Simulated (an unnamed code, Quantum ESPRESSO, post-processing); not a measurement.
# Gate doping of Mo2COS MXene, 1 layer, part 4 of 8

How rigid are the bands of Mo2COS MXene, 1 layer under field-effect doping?

Quantum ESPRESSO 7.5; plane-wave DFT, PBEsol, GBRV ultrasoft pseudopotentials; geometry by the unnamed code with PAW datasets.

So far. Step 3 (SCF with pw.x: neutral sheet, no gate): The run needed 26 iterations to bring the estimated error under 1e-07 Ry. Step 6 (Band structure: neutral sheet, no gate): By band count these two levels touch or overlap: there is no gap, and they are no band edges.

## 7. Self-consistent run: charge -0.0317 e against a gate

gate = .true. adds a charged plate at zgate that balances tot_charge; a barrier (block_1 to block_2, block_height) keeps the electrons off it, and dipfield leaves the far side free of field. Negative tot_charge adds electrons. The total energies that the log prints beside a gate are not used here.

File g1.in:

```
&control
  prefix = 'g1'
  outdir = './out'
  pseudo_dir = './pseudo'
  calculation = 'scf'
  tprnfor = .true.
  tefield = .true.
  dipfield = .true.
  gate = .true.
/
&system
  ibrav = 0
  nat = 5
  ntyp = 4
  ecutwfc = 40
  ecutrho = 200
  occupations = 'smearing'
  smearing = 'fd'
  degauss = 0.004
  edir = 3
  emaxpos = 0.201617
  eopreg = 0.01
  eamp = 0.0
  zgate = 0.213617
  block = .true.
  block_1 = 0.139956
  block_2 = 0.287278
  block_height = 2.0
  tot_charge = -0.0317
  nbnd = 28
/
&electrons
  conv_thr = 1e-07
  mixing_beta = 0.4
  electron_maxstep = 120
  mixing_mode = 'local-TF'
  startingpot = 'file'
/
ATOMIC_SPECIES
  S   32.0600  s_pbesol_v1.4.uspp.F.UPF
  Mo  95.9500  mo_pbesol_v1.uspp.F.UPF
  C   12.0110  c_pbesol_v1.2.uspp.F.UPF
  O   15.9990  o_pbesol_v1.2.uspp.F.UPF
CELL_PARAMETERS angstrom
  3.16399750525265 0.00000000000000 -0.00000000000000
  -1.58199875262633 2.74010221705939 -0.00000000000000
  -0.00000000000000 -0.00000000000000 27.15135794280000
ATOMIC_POSITIONS crystal
  S   0.333333333333 0.666666666667 0.409596822857
  Mo  0.666666666667 0.333333333333 0.470709753164
  C   0.000000000000 0.000000000000 0.511392225124
  Mo  0.333333333333 0.666666666667 0.551645121697
  O   0.666666666667 0.333333333333 0.591589060558
K_POINTS automatic
  12 12 1 0 0 0
```

Launch:

```
cp -r out/g0.save out/g1.save
OMP_NUM_THREADS=1 mpirun -n 4 pw.x -nk 4 -in g1.in > g1.out
```

What it wrote:

```text
[banner, memory and clock lines left out]
Program PWSCF v.7.5 starts
[citation notice left out]

[...]
Message from routine setup:
[...]
bravais-lattice index     =            0
     lattice parameter (alat)  =       5.9791  a.u.
     unit-cell volume          =    1588.5140 (a.u.)^3
     number of atoms/cell      =            5
     number of atomic types    =            4
     number of electrons       =        44.03
     number of Kohn-Sham states=           28
     kinetic-energy cutoff     =      40.0000  Ry
     charge density cutoff     =     200.0000  Ry
     scf convergence threshold =      1.0E-07
     mixing beta               =       0.4000
     number of iterations used =            8  local-TF  mixing
     Exchange-correlation= SLA  PW   PSX  PSC
                           (   1   4  10   8   0   0   0)

[...]
PseudoPot. # 1 for S  read from file:
     ./pseudo/s_pbesol_v1.4.uspp.F.UPF
     Pseudo is Ultrasoft + core correction, Zval =  6.0
     Generated by new atomic code, or converted to UPF format
     Using radial grid of  907 points,  6 beta functions with:
                l(1) =   0
                l(2) =   0
                l(3) =   1
                l(4) =   1
                l(5) =   2
                l(6) =   2
     Q(r) pseudized with  8 coefficients,  rinner =    1.300   1.300   1.300
                                                       1.300   1.300

     PseudoPot. # 2 for Mo read from file:
     ./pseudo/mo_pbesol_v1.uspp.F.UPF
     Pseudo is Ultrasoft + core correction, Zval = 14.0
     Generated by new atomic code, or converted to UPF format
     Using radial grid of  889 points,  6 beta functions with:
                l(1) =   0
                l(2) =   0
                l(3) =   1
                l(4) =   1
                l(5) =   2
                l(6) =   2
     Q(r) pseudized with  6 coefficients,  rinner =    1.000   1.000   1.000
                                                       1.000   1.000

     PseudoPot. # 3 for C  read from file:
     ./pseudo/c_pbesol_v1.2.uspp.F.UPF
     Pseudo is Ultrasoft + core correction, Zval =  4.0
     Generated by new atomic code, or converted to UPF format
     Using radial grid of  721 points,  4 beta functions with:
                l(1) =   0
                l(2) =   0
                l(3) =   1
                l(4) =   1
     Q(r) pseudized with  8 coefficients,  rinner =    1.100   1.100   1.100

     PseudoPot. # 4 for O  read from file:
     ./pseudo/o_pbesol_v1.2.uspp.F.UPF
     Pseudo is Ultrasoft + core correction, Zval =  6.0
     Generated by new atomic code, or converted to UPF format
     Using radial grid of  737 points,  5 beta functions with:
                l(1) =   0
                l(2) =   0
                l(3) =   1
                l(4) =   1
                l(5) =   2
     Q(r) pseudized with  8 coefficients,  rinner =    0.900   0.900   0.900
                                                       0.900   0.900

     atomic species   valence    mass     pseudopotential
     S                 6.00    32.06000     S ( 1.00)
     Mo               14.00    95.95000     Mo( 1.00)
     C                 4.00    12.01100     C ( 1.00)
     O                 6.00    15.99900     O ( 1.00)

      6 Sym. Ops. (no inversion) found

                                    s                        frac. trans.

      isym =  1     identity

 cryst.   s( 1) = (     1          0          0      )
                  (     0          1          0      )
                  (     0          0          1      )

 cart.    s( 1) = (  1.0000000 -0.0000000  0.0000000 )
                  (  0.0000000  1.0000000  0.0000000 )
                  (  0.0000000  0.0000000  1.0000000 )

      isym =  2     120 deg rotation - cryst. axis [0,0,1]

 cryst.   s( 2) = (     0          1          0      )
                  (    -1         -1          0      )
                  (     0          0          1      )

 cart.    s( 2) = ( -0.5000000 -0.8660254  0.0000000 )
                  (  0.8660254 -0.5000000  0.0000000 )
                  (  0.0000000  0.0000000  1.0000000 )

      isym =  3     120 deg rotation - cryst. axis [0,0,-1]

 cryst.   s( 3) = (    -1         -1          0      )
                  (     1          0          0      )
                  (     0          0          1      )

 cart.    s( 3) = ( -0.5000000  0.8660254  0.0000000 )
                  ( -0.8660254 -0.5000000  0.0000000 )
                  (  0.0000000  0.0000000  1.0000000 )

      isym =  4     inv. 180 deg rotation - cart. axis [1,0,0]

 cryst.   s( 4) = (    -1          0          0      )
                  (     1          1          0      )
                  (     0          0          1      )

 cart.    s( 4) = ( -1.0000000 -0.0000000  0.0000000 )
                  (  0.0000000  1.0000000  0.0000000 )
                  (  0.0000000  0.0000000  1.0000000 )

      isym =  5     inv. 180 deg rotation - cryst. axis [0,1,0]

 cryst.   s( 5) = (     1          1          0      )
                  (     0         -1          0      )
                  (     0          0          1      )

 cart.    s( 5) = (  0.5000000  0.8660254  0.0000000 )
                  (  0.8660254 -0.5000000  0.0000000 )
                  (  0.0000000  0.0000000  1.0000000 )

      isym =  6     inv. 180 deg rotation - cryst. axis [1,1,0]

 cryst.   s( 6) = (     0         -1          0      )
                  (    -1          0          0      )
                  (     0          0          1      )

 cart.    s( 6) = (  0.5000000 -0.8660254  0.0000000 )
                  ( -0.8660254 -0.5000000  0.0000000 )
                  (  0.0000000  0.0000000  1.0000000 )

[...]
number of k points=    19  Fermi-Dirac smearing, width (Ry)=  0.0040
[...]
Dense  grid:    76125 G-vectors     FFT dimensions: (  27,  27, 240)

     Smooth grid:    53943 G-vectors     FFT dimensions: (  25,  25, 216)

[...]
Dipole               -0.3442 Ry au,         -0.8749 Debye
[...]
total energy              =    -351.34512808 Ry
     estimated scf accuracy    <       0.00000203 Ry

     iteration # 19     ecut=    40.00 Ry     beta= 0.40
[...]
[...]
------------------
[...]
negative rho (up, down):  5.854E-03 0.000E+00

[...]
Dipole               -0.3456 Ry au,         -0.8785 Debye
[...]
total energy              =    -351.34512825 Ry
     estimated scf accuracy    <       0.00000110 Ry

     iteration # 20     ecut=    40.00 Ry     beta= 0.40
[...]
[...]
------------------
[...]
negative rho (up, down):  5.845E-03 0.000E+00

[...]
Dipole               -0.3457 Ry au,         -0.8788 Debye
[...]
total energy              =    -351.34512836 Ry
     estimated scf accuracy    <       0.00000010 Ry

     iteration # 21     ecut=    40.00 Ry     beta= 0.40
[...]
[...]
------------------
[...]
negative rho (up, down):  5.804E-03 0.000E+00

[...]
Dipole               -0.3456 Ry au,         -0.8784 Debye
[...]
End of self-consistent calculation

          k = 0.0000 0.0000 0.0000 (  6703 PWs)   bands (ev):

   -62.5394 -62.0999 -36.8794 -36.4298 -36.4298 -36.1693 -36.0435 -36.0435
   -18.8390 -14.6165 -12.4095  -7.7537  -6.7361  -6.7361  -4.4700  -4.2552
    -4.2552  -2.7873  -2.5344  -2.5344  -1.0010  -1.0010  -0.9940   0.1600
     0.1600   1.4002   1.8920   1.8920

     occupation numbers
     1.0000   1.0000   1.0000   1.0000   1.0000   1.0000   1.0000   1.0000
     1.0000   1.0000   1.0000   1.0000   1.0000   1.0000   1.0000   1.0000
     1.0000   1.0000   1.0000   1.0000   1.0000   1.0000   1.0000   0.0018
     0.0018   0.0000   0.0000   0.0000

          k = 0.0000 0.0962 0.0000 (  6697 PWs)   bands (ev):

   -62.5362 -62.0975 -36.8708 -36.4685 -36.4379 -36.1650 -36.0667 -36.0485
   -18.8060 -14.5159 -12.4223  -7.6323  -6.7431  -6.6531  -4.6587  -4.2861
    -4.2684  -2.9142  -2.6700  -2.5630  -1.5773  -0.8772  -0.5446   0.2569
     0.2882   1.5846   1.7333   1.8943

     occupation numbers
     1.0000   1.0000   1.0000   1.0000   1.0000   1.0000   1.0000   1.0000
     1.0000   1.0000   1.0000   1.0000   1.0000   1.0000   1.0000   1.0000
     1.0000   1.0000   1.0000   1.0000   1.0000   1.0000   0.9987   0.0003
     0.0002   0.0000   0.0000   0.0000

[...]
the Fermi energy is    -0.1850 ev

!    total energy              =    -351.34512837 Ry
     estimated scf accuracy    <       0.00000005 Ry
     smearing contrib. (-TS)   =      -0.00183568 Ry
     internal energy E=F+TS    =    -351.34329269 Ry

     The total energy is F=E-TS. E is the sum of the following terms:
     one-electron contribution =   -4275.87648406 Ry
     hartree contribution      =    2138.27114000 Ry
     xc contribution           =     -57.52789858 Ry
     ewald contribution        =    1849.72653722 Ry
     electric field correction =       0.00094482 Ry
     gate field correction     =      -5.93753209 Ry

     convergence has been achieved in  21 iterations

     negative rho (up, down):  5.804E-03 0.000E+00

     Forces acting on atoms (cartesian axes, Ry/au):

     atom    1 type  1   force =     0.00000000    0.00000000    0.01320154
     atom    2 type  2   force =     0.00000000    0.00000000    0.00841561
     atom    3 type  3   force =     0.00000000   -0.00000000   -0.00094662
     atom    4 type  2   force =     0.00000000   -0.00000000   -0.00580909
     atom    5 type  4   force =     0.00000000    0.00000000   -0.01486143
     The non-local contrib.  to forces
     atom    1 type  1   force =     0.00000000    0.00000000    0.25226809
     atom    2 type  2   force =     0.00000000    0.00000000   -0.01609802
     atom    3 type  3   force =     0.00000000   -0.00000000   -0.07925050
     atom    4 type  2   force =     0.00000000    0.00000000   -0.08202670
     atom    5 type  4   force =     0.00000000    0.00000000   -1.02460862
     The ionic contribution  to forces
     atom    1 type  1   force =     0.00000000   -0.00000000  -69.31298563
     atom    2 type  2   force =    -0.00000000    0.00000000  -79.91993983
     atom    3 type  3   force =     0.00000000   -0.00000000   -0.20528263
     atom    4 type  2   force =     0.00000000   -0.00000000   81.44105126
     atom    5 type  4   force =    -0.00000000    0.00000000   67.99715682
     The local contribution  to forces
     atom    1 type  1   force =     0.00000000   -0.00000000   69.00401300
     atom    2 type  2   force =    -0.00000000    0.00000000   79.78014697
     atom    3 type  3   force =     0.00000000    0.00000000    0.23998755
     atom    4 type  2   force =     0.00000000   -0.00000000  -81.50532430
     atom    5 type  4   force =    -0.00000000    0.00000000  -67.04441237
     The core correction contribution to forces
     atom    1 type  1   force =    -0.00000000    0.00000000   -0.00993428
     atom    2 type  2   force =     0.00000000   -0.00000000    0.00012662
     atom    3 type  3   force =     0.00000000    0.00000000    0.00086645
     atom    4 type  2   force =    -0.00000000    0.00000000    0.00560176
     atom    5 type  4   force =    -0.00000000    0.00000000    0.00539203
     The Hubbard contrib.    to forces
     atom    1 type  1   force =     0.00000000    0.00000000    0.00000000
     atom    2 type  2   force =     0.00000000    0.00000000    0.00000000
     atom    3 type  3   force =     0.00000000    0.00000000    0.00000000
     atom    4 type  2   force =     0.00000000    0.00000000    0.00000000
     atom    5 type  4   force =     0.00000000    0.00000000    0.00000000
     The SCF correction term to forces
     atom    1 type  1   force =    -0.00000000   -0.00000000    0.00011481
     atom    2 type  2   force =    -0.00000002   -0.00000002    0.00014097
     atom    3 type  3   force =     0.00000000   -0.00000000    0.00006777
     atom    4 type  2   force =    -0.00000000    0.00000003    0.00000847
     atom    5 type  4   force =     0.00000000    0.00000000   -0.00001507

     Gate contribution to forces:
     atom    1 type  1   force =     0.00000000    0.00000000    0.04694098
     atom    2 type  2   force =     0.00000000    0.00000000    0.08751188
     atom    3 type  3   force =     0.00000000    0.00000000    0.02081579
     atom    4 type  2   force =     0.00000000    0.00000000    0.05835340
     atom    5 type  4   force =     0.00000000    0.00000000    0.01884122

     Total force =     0.022374     Total SCF correction =     0.000195

[...]
```

Numbers from this step:

| Item | Value |
| --- | --- |
| Fermi energy | -0.185 eV |

The run needed 21 iterations to bring the estimated error under 1e-07 Ry.

## 8. Valence density

File g1.rho.in:

```
&inputpp
  prefix = 'g1'
  outdir = './out'
  filplot = 'g1.rho.dat'
  plot_num = 0
/
```

Launch:

```
OMP_NUM_THREADS=1 mpirun -n 4 pp.x -in g1.rho.in > g1.rho.out
```

This step gave:

| Quantity | Value |
| --- | --- |
| electrons by integration | 44.03 e |

The density integrates to 44.032 electrons, as the 44.03 of the input ask.

## 9. Potential by pp.x

The potential should show the barrier, the kink at the plate, the step of the dipole correction and a flat far side.

File g1.pot.in:

```
&inputpp
  prefix = 'g1'
  outdir = './out'
  filplot = 'g1.pot.dat'
  plot_num = 11
/
```

Launch:

```
OMP_NUM_THREADS=1 mpirun -n 4 pp.x -in g1.pot.in > g1.pot.out
```

What it wrote:

```text
[banner, memory and clock lines left out]
Program POST-PROC v.7.5 starts
[citation notice left out]

[...]
./out/g1.save/

[...]
negative rho (up, down):  5.804E-03 0.000E+00

     Adding external electric field

     Computed dipole along edir(3) :
        Dipole               -0.3456 Ry au,         -0.8784 Debye
        Dipole field         -0.0027 Ry au,

        Potential amp.        0.2777 Ry
        Total length         50.7955 bohr

     Calling punch_plot, plot_num =  11

     Adding external electric field

     Computed dipole along edir(3) :
        Dipole               -0.3456 Ry au,         -0.8784 Debye
        Dipole field         -0.0027 Ry au,

        Potential amp.        0.2777 Ry
        Total length         50.7955 bohr

     Writing data to file  g1.pot.dat
     Message from routine chdens:
     namelist plot not found or invalid, exiting
```

Electrostatic potential energy of an electron, with the sawtooth; zero at the Fermi level. Potential energy, planar mean against z:

| z (Å) | potential energy, planar mean (eV) |
| --- | --- |
| 0 | 6.25 |
| 1 | 6.25 |
| 2 | 6.25 |
| 3 | 6.25 |
| 4 | 26.3 |
| 5 | 33.5 |
| 6 | 29.8 |
| 7 | 30.4 |
| 8 | 3.89 |
| 9 | 4.49 |
| 10 | 3.59 |
| 11 | -13.1 |
| 12 | -6.33 |
| 13 | -25.2 |
| 14 | -11.7 |
| 15 | -28.3 |
| 16 | -8.69 |
| 17 | 5.45 |
| 18 | 6.23 |
| 19 | 6.25 |
| 20 | 6.25 |
| 21 | 6.25 |
| 22 | 6.25 |
| 23 | 6.25 |
| 24 | 6.25 |
| 25 | 6.25 |
| 26 | 6.25 |
| 27 | 6.25 |

## 10. Induced charge

The planar mean oscillates, so the rows of the table below give means over windows of 1 Å about each position, cut where the curve ends. Its maxima inside the range that stand out by 2 % of the span (Å: e/Å³): 10.2: 0.00250, 12.8: 7.3e-4, 13.8: 1.8e-4, 14.9: 8.1e-5, 15.7: 8.0e-5. Its minima: 12.1: -5.6e-4, 13.2: -1.7e-4, 14.6: -1.3e-4, 15.3: -3.5e-5, 16.1: -1.4e-4.

The planar mean by z; means over each step:

| z (Å) | planar mean (e/Å³) |
| --- | --- |
| 5 | -3.5e-8 |
| 6 | -6.1e-7 |
| 7 | -8.5e-6 |
| 8 | 2.7e-5 |
| 9 | 5.8e-4 |
| 10 | 0.00211 |
| 11 | 9.5e-4 |
| 12 | -2.2e-4 |
| 13 | 1.8e-4 |
| 14 | 5.7e-5 |
| 15 | -1.2e-5 |
| 16 | -1.6e-5 |
| 17 | 1.5e-5 |
| 18 | 3.4e-6 |
| 19 | 3.3e-7 |
| 20 | 3.1e-8 |

The running integral, electrons below z by z:

| z (Å) | running integral, electrons below z (e/Å²) |
| --- | --- |
| 6 | -1.8e-7 |
| 7 | -3.0e-6 |
| 8 | -1.4e-5 |
| 9 | 1.9e-4 |
| 10 | 0.00168 |
| 11 | 0.00334 |
| 12 | 0.00361 |
| 13 | 0.00365 |
| 14 | 0.00368 |
| 15 | 0.00365 |
| 16 | 0.00367 |
| 17 | 0.00365 |
| 18 | 0.00366 |
| 19 | 0.00366 |
| 20 | 0.00366 |
| 21 | 0.00366 |
| 22 | 0.00366 |
| 23 | 0.00366 |
| 24 | 0.00366 |
| 25 | 0.00366 |
| 26 | 0.00366 |
| 27 | 0.00366 |

[end of part 4 of 8]

[Logs are printed without paths, hosts, clocks, repeated set-up lines and the standing remarks that a program may print on its own settings, such as how far it seeks lower states.]

[Hosts, paths, dates, database ids (printed as entryN), source tags and the programs' standing remarks are cut or masked in the printed files.]

[Maps of the electrostatic potential energy from the unnamed code leave out the sawtooth potential of an applied field or a dipole correction, so their vacuum need not be flat; planar profiles and work functions include it.]
